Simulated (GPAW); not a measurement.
**WSeS (2H monolayer (Janus)): G0W0 on several meshes in GPAW**

Wanted: mesh dependence and cost of G0W0 for WSeS (2H monolayer (Janus)).

Program: GPAW 26.7.0. Level of theory: PBE and many-body steps on it, plane waves. Results are calculated unless marked as measured.

## Step 1: Set-up

The cell holds 3 atoms: 1 W, 1 S and 1 Se. Its edges and angles: a = 3.251 Å, b = 3.251 Å, c = 14.600 Å, α = 90.0°, β = 90.0°, γ = 120.0°. Vacuum lies along c.

Structure file:

```cif
data_structure
_symmetry_space_group_name_H-M 'P 1'
_symmetry_Int_Tables_number 1
_cell_length_a 3.2510
_cell_length_b 3.2510
_cell_length_c 14.6000
_cell_angle_alpha 90.000
_cell_angle_beta 90.000
_cell_angle_gamma 120.000
_cell_volume 133.63
loop_
_atom_site_label
_atom_site_type_symbol
_atom_site_fract_x
_atom_site_fract_y
_atom_site_fract_z
_atom_site_occupancy
W1 W 0.33333 0.66667 0.50401 1
S2 S 0.66667 0.33333 0.60937 1
Se3 Se 0.66667 0.33333 0.38662 1
```

The structure was relaxed with PBE. The runs that relaxed it are not among those shown. Spin-orbit coupling is left out unless a step names it.

## Step 2: Empty states on the mesh, 9×9×1 mesh, 151 bands

This step: GPAW 26.7.0; DFT, PBE, plane waves, PAW.

The sums over transitions need many empty states on a uniform mesh; this step solves for them.

run.py reads:

```python
import json
import numpy as np
from gpaw.mpi import world
from gpaw import GPAW

calc = GPAW('gs.gpw').fixed_density(kpts={'size': (9, 9, 1), 'gamma': True},
    nbands=176,
    convergence={'bands': 151},
    txt='nscf.txt')
calc.write('full.gpw', mode='all')
res = {}
kpts = calc.get_ibz_k_points()
res['kpts'] = kpts
res['eigenvalues'] = [calc.get_eigenvalues(kpt=k) for k in range(len(kpts))]
res['n_electrons'] = calc.get_number_of_electrons()

if world.rank == 0:
    with open('result.json', 'w') as f:
        json.dump(res, f, default=lambda x: x.tolist())
```

Run with:

```bash
$ mpirun -n 4 gpaw python run.py
```

Numbers of over 12 decimals in the logs are rounded to 6 here.

Log:

```text
Diagonalizing LCAO Hamiltonian
Converting LCAO to pw mode
convergence criteria:
- Maximum integral of absolute [eigenst]ate change: 4e-08 eV^2 / valence electron
maximum number of iterations: 100

SCF iterations
|iter     |     time |      energy | eigst |  dens |
|iter:   1|  |             | +4.17 |       |
|iter:   2|  |             | +2.97 |       |
|iter:   3|  |             | +1.84 |       |
[...]
|iter:  13|  |             | -6.54 |       |
|iter:  14|  |             | -7.13 |       |
|iter:  15|  |             | -7.72c|       |
SCF steps: 15
  __  _  _
 | _ |_)|_||  |
 |__||  | ||/\| - 26.7.0

Input parameters:
  mode=PW(ecut=450.000000),
  convergence={'bands': 151},
  gpts=array([16, 16, 72]),
  kpts=MonkhorstPack(size=(9, 9, 1), gamma=True),
  maxiter=100,
  nbands=176,
  occupations=Occupations(name='fermi-dirac', width=0.001, fixmagmom=False),
  parallel={},
  xc=XC(name='PBE')
# Writing to full.gpw (mode='all')
  [... matrices ...]

timing:  # [seconds]
  Total: 0.049  # ━━━━━━━━━━━━━━━━━━━━━━━━━━━━━━━━━━━━━━━━━━━━━━━━━━━━━━━━━━━
```

It took 46 s on 4 MPI ranks of Arm Neoverse V1, shared host; peak memory 0.92 GiB; 3.1 min of CPU time.

Numbers from this step:

```yaml
gap: 1.700 eV
k_of_the_valence_top: 0.3333, 0.3333, 0
k_of_the_conduction_bottom: 0.3333, 0.3333, 0
least_direct_gap: 1.700 eV
k_points_computed: 12
lowest_point_of_the_top_converged_band_above_the_valence_top: 55.7500 eV
```

On this mesh the gap is 1.700 eV.

## Step 3: 9×9×1

G0W0 replaces the xc potential by the self-energy, built once from these orbitals. Only a window of levels is corrected, while the sums run over the empty bands that the input names.

This step: G0W0 on PBE, plane waves, PAW.

run.py reads:

```python
import json
import numpy as np
from gpaw.mpi import world
from gpaw.response.g0w0 import G0W0

gw = G0W0('full.gpw',
    filename='gw',
    kpts=[0, 6],
    bands=(11, 15),
    ecut=36,
    nbands=65,
    truncation='2D',
    integrate_gamma='sphere',
    q0_correction=True,
    frequencies={'type': 'nonlinear', 'domega0': 0.15, 'omega2': 15.0},
    eta=0.1,
    nblocksmax=True)
gw.calculate()
res = {mode: {k: v for k, v in r.items() if k != 'sigma_eskwn'}
       for mode, r in gw.all_results.items()}

if world.rank == 0:
    with open('result.json', 'w') as f:
        json.dump(res, f, default=lambda x: x.tolist())
```

Run with:

```bash
$ mpirun -n 4 gpaw python run.py
```

Log:

```text
Using integrator: PointIntegrator
NonLinearFrequencyDescriptor(from 0.000 to 106.126 eV, 181 points)
Nonperiodic BCs:  [False False  True]
Using integrator: PointIntegrator
NonLinearFrequencyDescriptor(from 0.000 to 106.126 eV, 181 points)
Nonperiodic BCs:  [False False  True]
Applying analytical 2D correction to W:
    Evaluating Gamma point contribution to W on a 19x19x1 grid
  ___  _ _ _
 |   || | | |
 | | || | | |
 |__ ||_____|
 |___|

BZ k-points: Symmetries present (total): 6

  [... matrices ...]
81 k-points: 9 x 9 x 1 Monkhorst-Pack grid
12 k-points in the irreducible part of the Brillouin zone
       k-points in crystal coordinates                weights
   0:     0.00000000    0.00000000    0.00000000          1/81
   1:     0.11111111    0.00000000    0.00000000          6/81
   2:     0.22222222   -0.11111111    0.00000000          6/81
   3:     0.22222222    0.00000000    0.00000000          6/81
   4:     0.33333333   -0.11111111    0.00000000         12/81
   5:     0.33333333    0.00000000    0.00000000          6/81
   6:     0.33333333    0.33333333    0.00000000          2/81
   7:     0.44444444   -0.22222222    0.00000000          6/81
   8:     0.44444444   -0.11111111    0.00000000         12/81
   9:     0.44444444    0.00000000    0.00000000          6/81
          ...
  11:     0.44444444    0.44444444    0.00000000          6/81

Distributing spins, k-points and bands (1 x 2 x 4) over 1 process
Number of blocks: 4

Quasi particle states:
k-points (IBZ indices): [0, 6]
Band range: (11, 15)
  [... matrices ...]
Computational parameters:
Plane wave cut-off: 36 eV
Number of bands: 65
Coulomb cutoff: 2D
Broadening: 0.1 eV

fxc modes: GW
Kernel: RPA
Using full-frequency real axis integration
Summing all q:

Calculating screened Coulomb potential
2D Coulomb truncation
NonLinearFrequencyDescriptor(from 0.000 to 106.126 eV, 181 points)
Removing empty qpoint cache files...

Calculating chi0 body with:
    Ground state adapter containing:
    Number of spins: 1
    Number of kpoints: 81
    Number of irreducible kpoints: 12
    Number of completely occupied states: 13
    Number of partially occupied states: 13
    Occupied states memory: 3.65625 M / cpu

    Linear response parametrization:
    q_c: [0.0, 0.0, 0.0]
    Number of frequency points: 181
    Planewave cutoff: 36.0
    Number of bands: 65
    Number of planewaves: 69
    Broadening (eta): 0.1
    comm.size: 4
    kncomm.size: 1
    blockcomm.size: 4

    Memory estimate of potentially large arrays:
        chi0_wGG: 3.287281 M / cpu
Integrating chi0 body.

Symmetries of q_c:
    Direct symmetries (Uq -> q): 6
    Indirect symmetries (TUq -> q): 6
In total 12 allowed symmetries.

  [... matrices ...]
12 groups of equivalent kpoints. 85.185185% reduction.

Integral kind: spectral function
Integrating chi0 head and wings.

Symmetries of q_c:
    Direct symmetries (Uq -> q): 6
    Indirect symmetries (TUq -> q): 6
In total 12 allowed symmetries.

  [... matrices ...]
12 groups of equivalent kpoints. 85.185185% reduction.

Integral kind: spectral function wings

Calculating chi0 body with:
    Ground state adapter containing:
    Number of spins: 1
    Number of kpoints: 81
    Number of irreducible kpoints: 12
    Number of completely occupied states: 13
    Number of partially occupied states: 13
    Occupied states memory: 3.65625 M / cpu

[... the further q-points ...]

Results:
f:      Occupation numbers
eps:     KS-eigenvalues [eV]
vxc:     KS vxc [eV]
exx:     Exact exchange [eV]
sigma:   Self-energies [eV]
dsigma:  Self-energy derivatives
Z:       Renormalization factors
qp:      QP-energies [eV]

k-point 0 (0): (0.000, 0.000, 0.000)                GW
band       f     eps     vxc     exx   sigma  dsigma       Z      qp
                                                                   GW
  11   1.000  -0.836 -18.322 -19.931   1.919  -0.331   0.752  -0.604
  12   1.000   0.352 -17.034 -18.107   1.315  -0.333   0.750   0.534
  13   0.000   3.323 -18.330 -13.789  -2.748  -0.344   0.744   4.658
  14   0.000   3.323 -18.330 -13.789  -2.748  -0.344   0.744   4.658

k-point 1 (6): (0.333, 0.333, 0.000)                GW
band       f     eps     vxc     exx   sigma  dsigma       Z      qp
                                                                   GW
  11   1.000  -1.880 -16.558 -19.554   2.930  -0.394   0.717  -1.927
  12   1.000   0.422 -17.946 -18.502   0.986  -0.327   0.754   0.746
  13   0.000   2.122 -19.725 -15.743  -2.254  -0.337   0.748   3.415
  14   0.000   3.523 -17.225 -12.519  -3.064  -0.338   0.747   4.750
```

The job ended after 49 s (4 MPI ranks; peak memory 1.8 GiB).

This step gave:

```yaml
g0w0_gap_on_the_points_computed: 2.668 eV
least_direct_g0w0_gap_on_the_computed_points: 2.668 eV
z_at_the_valence_top: 0.7538
z_at_the_conduction_bottom: 0.7482
starting_gap_on_the_mesh: 1.700 eV
k_of_the_valence_top: 0.3333, 0.3333, 0
k_of_the_conduction_bottom: 0.3333, 0.3333, 0
```

The gap on the mesh goes from 1.70 eV to 2.67 eV, a correction of +0.97 eV.

## Step 4: Empty states on the mesh, 6×6×1 mesh, 75 bands

This step: DFT, PBE, plane waves, PAW.

run.py reads:

```python
import json
import numpy as np
from gpaw.mpi import world
from gpaw import GPAW

calc = GPAW('gs.gpw').fixed_density(kpts={'size': (6, 6, 1), 'gamma': True},
    nbands=87,
    convergence={'bands': 75},
    txt='nscf.txt')
calc.write('full.gpw', mode='all')
res = {}
kpts = calc.get_ibz_k_points()
res['kpts'] = kpts
res['eigenvalues'] = [calc.get_eigenvalues(kpt=k) for k in range(len(kpts))]
res['n_electrons'] = calc.get_number_of_electrons()

if world.rank == 0:
    with open('result.json', 'w') as f:
        json.dump(res, f, default=lambda x: x.tolist())
```

Run with:

```bash
$ mpirun -n 4 gpaw python run.py
```

Log:

```text
Diagonalizing LCAO Hamiltonian
Converting LCAO to pw mode
convergence criteria:
- Maximum integral of absolute [eigenst]ate change: 4e-08 eV^2 / valence electron
maximum number of iterations: 100

SCF iterations
|iter     |     time |      energy | eigst |  dens |
|iter:   1|  |             | +3.74 |       |
|iter:   2|  |             | +2.48 |       |
|iter:   3|  |             | +1.38 |       |
[...]
|iter:  11|  |             | -6.14 |       |
|iter:  12|  |             | -6.76 |       |
|iter:  13|  |             | -7.46c|       |
SCF steps: 13
  __  _  _
 | _ |_)|_||  |
 |__||  | ||/\| - 26.7.0

Input parameters:
  mode=PW(ecut=450.000000),
  convergence={'bands': 75},
  gpts=array([16, 16, 72]),
  kpts=MonkhorstPack(size=(6, 6, 1), gamma=True),
  maxiter=100,
  nbands=87,
  occupations=Occupations(name='fermi-dirac', width=0.001, fixmagmom=False),
  parallel={},
  xc=XC(name='PBE')
# Writing to full.gpw (mode='all')
  [... matrices ...]

timing:  # [seconds]
  Total: 0.034  # ━━━━━━━━━━━━━━━━━━━━━━━━━━━━━━━━━━━━━━━━━━━━━━━━━━━━━━━━━━━
```

Wall time 13 s (4 MPI ranks); peak memory 0.8 GiB.

This step gave:

```yaml
gap: 1.700 eV
k_of_the_valence_top: 0.3333, 0.3333, 0
k_of_the_conduction_bottom: 0.3333, 0.3333, 0
least_direct_gap: 1.700 eV
k_points_computed: 7
lowest_point_of_the_top_converged_band_above_the_valence_top: 31.26 eV
```

On this mesh the gap is 1.700 eV.

## Step 5: 6×6×1

This step: G0W0 on PBE, plane waves, PAW.

run.py reads:

```python
import json
import numpy as np
from gpaw.mpi import world
from gpaw.response.g0w0 import G0W0

gw = G0W0('full.gpw',
    filename='gw',
    kpts=[0, 4],
    bands=(11, 15),
    ecut=36,
    nbands=65,
    truncation='2D',
    integrate_gamma='sphere',
    q0_correction=True,
    frequencies={'type': 'nonlinear', 'domega0': 0.15, 'omega2': 15.0},
    eta=0.1,
    nblocksmax=True)
gw.calculate()
res = {mode: {k: v for k, v in r.items() if k != 'sigma_eskwn'}
       for mode, r in gw.all_results.items()}

if world.rank == 0:
    with open('result.json', 'w') as f:
        json.dump(res, f, default=lambda x: x.tolist())
```

Run with:

```bash
$ mpirun -n 4 gpaw python run.py
```

Log:

```text
Using integrator: PointIntegrator
NonLinearFrequencyDescriptor(from 0.000 to 106.126 eV, 181 points)
Nonperiodic BCs:  [False False  True]
Using integrator: PointIntegrator
NonLinearFrequencyDescriptor(from 0.000 to 106.126 eV, 181 points)
Nonperiodic BCs:  [False False  True]
Applying analytical 2D correction to W:
    Evaluating Gamma point contribution to W on a 29x29x1 grid
  ___  _ _ _
 |   || | | |
 | | || | | |
 |__ ||_____|
 |___|

BZ k-points: Symmetries present (total): 6

  [... matrices ...]
36 k-points: 6 x 6 x 1 Monkhorst-Pack grid + [1/12,1/12,0.000000]
7 k-points in the irreducible part of the Brillouin zone
       k-points in crystal coordinates                weights
   0:     0.00000000    0.00000000    0.00000000          1/36
   1:     0.16666667    0.00000000    0.00000000          6/36
   2:     0.33333333   -0.16666667    0.00000000          6/36
   3:     0.33333333    0.00000000    0.00000000          6/36
   4:     0.33333333    0.33333333    0.00000000          2/36
   5:     0.50000000    0.33333333    0.00000000         12/36
   6:     0.50000000    0.50000000    0.00000000          3/36

Distributing spins, k-points and bands (1 x 2 x 4) over 1 process
Number of blocks: 4

Quasi particle states:
k-points (IBZ indices): [0, 4]
Band range: (11, 15)
  [... matrices ...]
Computational parameters:
Plane wave cut-off: 36 eV
Number of bands: 65
Coulomb cutoff: 2D
Broadening: 0.1 eV

fxc modes: GW
Kernel: RPA
Using full-frequency real axis integration
Summing all q:

Calculating screened Coulomb potential
2D Coulomb truncation
NonLinearFrequencyDescriptor(from 0.000 to 106.126 eV, 181 points)
Removing empty qpoint cache files...

Calculating chi0 body with:
    Ground state adapter containing:
    Number of spins: 1
    Number of kpoints: 36
[...]
q_c: [1.3877787807814457e-17, 1.3877787807814457e-17, 0.0]
    Number of frequency points: 181
    Planewave cutoff: 36.0
    Number of bands: 65
    Number of planewaves: 69
    Broadening (eta): 0.1
    comm.size: 4
    kncomm.size: 1
    blockcomm.size: 4

    Memory estimate of potentially large arrays:
        chi0_wGG: 3.287281 M / cpu
Integrating chi0 body.

Symmetries of q_c:
    Direct symmetries (Uq -> q): 6
    Indirect symmetries (TUq -> q): 6
In total 12 allowed symmetries.

  [... matrices ...]
7 groups of equivalent kpoints. 80.555556% reduction.

Integral kind: spectral function
Integrating chi0 head and wings.

Symmetries of q_c:
    Direct symmetries (Uq -> q): 6
    Indirect symmetries (TUq -> q): 6
In total 12 allowed symmetries.

  [... matrices ...]
7 groups of equivalent kpoints. 80.555556% reduction.

Integral kind: spectral function wings

Calculating chi0 body with:
    Ground state adapter containing:
    Number of spins: 1
    Number of kpoints: 36
    Number of irreducible kpoints: 7
    Number of completely occupied states: 13
    Number of partially occupied states: 13
[... the further q-points ...]

Results:
f:      Occupation numbers
eps:     KS-eigenvalues [eV]
vxc:     KS vxc [eV]
exx:     Exact exchange [eV]
sigma:   Self-energies [eV]
dsigma:  Self-energy derivatives
Z:       Renormalization factors
qp:      QP-energies [eV]

k-point 0 (0): (0.000, 0.000, 0.000)                GW
band       f     eps     vxc     exx   sigma  dsigma       Z      qp
                                                                   GW
  11   1.000  -0.836 -18.322 -19.925   1.888  -0.334   0.750  -0.623
  12   1.000   0.352 -17.034 -18.086   1.282  -0.339   0.747   0.524
  13   0.000   3.323 -18.330 -13.798  -2.719  -0.350   0.741   4.666
[...]
k-point 1 (4): (0.333, 0.333, 0.000)                GW
band       f     eps     vxc     exx   sigma  dsigma       Z      qp
                                                                   GW
[...]
13   0.000   2.122 -19.725 -15.677  -2.309  -0.339   0.747   3.421
  14   0.000   3.523 -17.225 -12.521  -3.033  -0.344   0.744   4.766
```

It took 17 s on 4 MPI ranks; peak memory 1.3 GiB; 69 s of CPU time.

This step gave:

```yaml
g0w0_gap_on_the_points_computed: 2.690 eV
least_direct_g0w0_gap_on_the_computed_points: 2.690 eV
z_at_the_valence_top: 0.7531
z_at_the_conduction_bottom: 0.7469
starting_gap_on_the_mesh: 1.700 eV
k_of_the_valence_top: 0.3333, 0.3333, 0
k_of_the_conduction_bottom: 0.3333, 0.3333, 0
```

Against G0W0 in GPAW (9×9×1 mesh, 65 bands, screening to 36 eV, full frequency, Hilbert transform), the gap moves by +0.022 eV.

## Step 6: The runs together

Times are wall times on 4 MPI ranks of Arm Neoverse V1, shared host, good to a factor of about two.

| run | mesh | bands | screening cutoff (eV) | DFT gap (eV) | gap on the mesh (eV) | direct (eV) | time |
| --- | --- | --- | --- | --- | --- | --- | --- |
| 9×9×1 | 9×9×1 | 65 | 36 | 1.700 | 2.668 | 2.668 | 49 s |
| 6×6×1 | 6×6×1 | 65 | 36 | 1.700 | 2.690 | 2.690 | 17 s |

## Step 7: What came out

| Quantity | Value |
| --- | --- |
| 9×9×1 | 2.668 eV |
| 6×6×1 | 2.690 eV |
| known limits | not at the basis limit; no spin-orbit coupling |

6×6×1: +0.022 eV against 9×9×1. Bands and cutoff are finite, so the gap is not at the basis limit. The miss can reach some tenths of an eV and take either sign; the mesh is an error of its own. These stock PAW sets were not made for GW; the filled d or f shell of Se and W lies in the frozen core, which bears on start and correction. In the G0W0 runs levels were corrected at 2 k points alone, so a gap called «on the mesh» is the least over those, and an edge elsewhere would be missed. Mesh or cutoff lie under what a gap needs, so these runs test behaviour and cost; their gaps are not to be quoted. The many-body steps are scalar-relativistic: spin-orbit coupling is not in them.

[Paths, hosts, dates, memory and timing lines, banners, echoed tables and standing remarks are left out of the program output.]

[Logs are printed without paths, hosts, clocks, repeated set-up lines and the standing remarks that a program may print on its own settings, such as how far it seeks lower states.]

[Runs of the session that timed out or met a known fault of the program may be left out.]

[Hosts, paths, dates, database ids (printed as entryN), source tags and the programs' standing remarks are cut or masked in the printed files.]
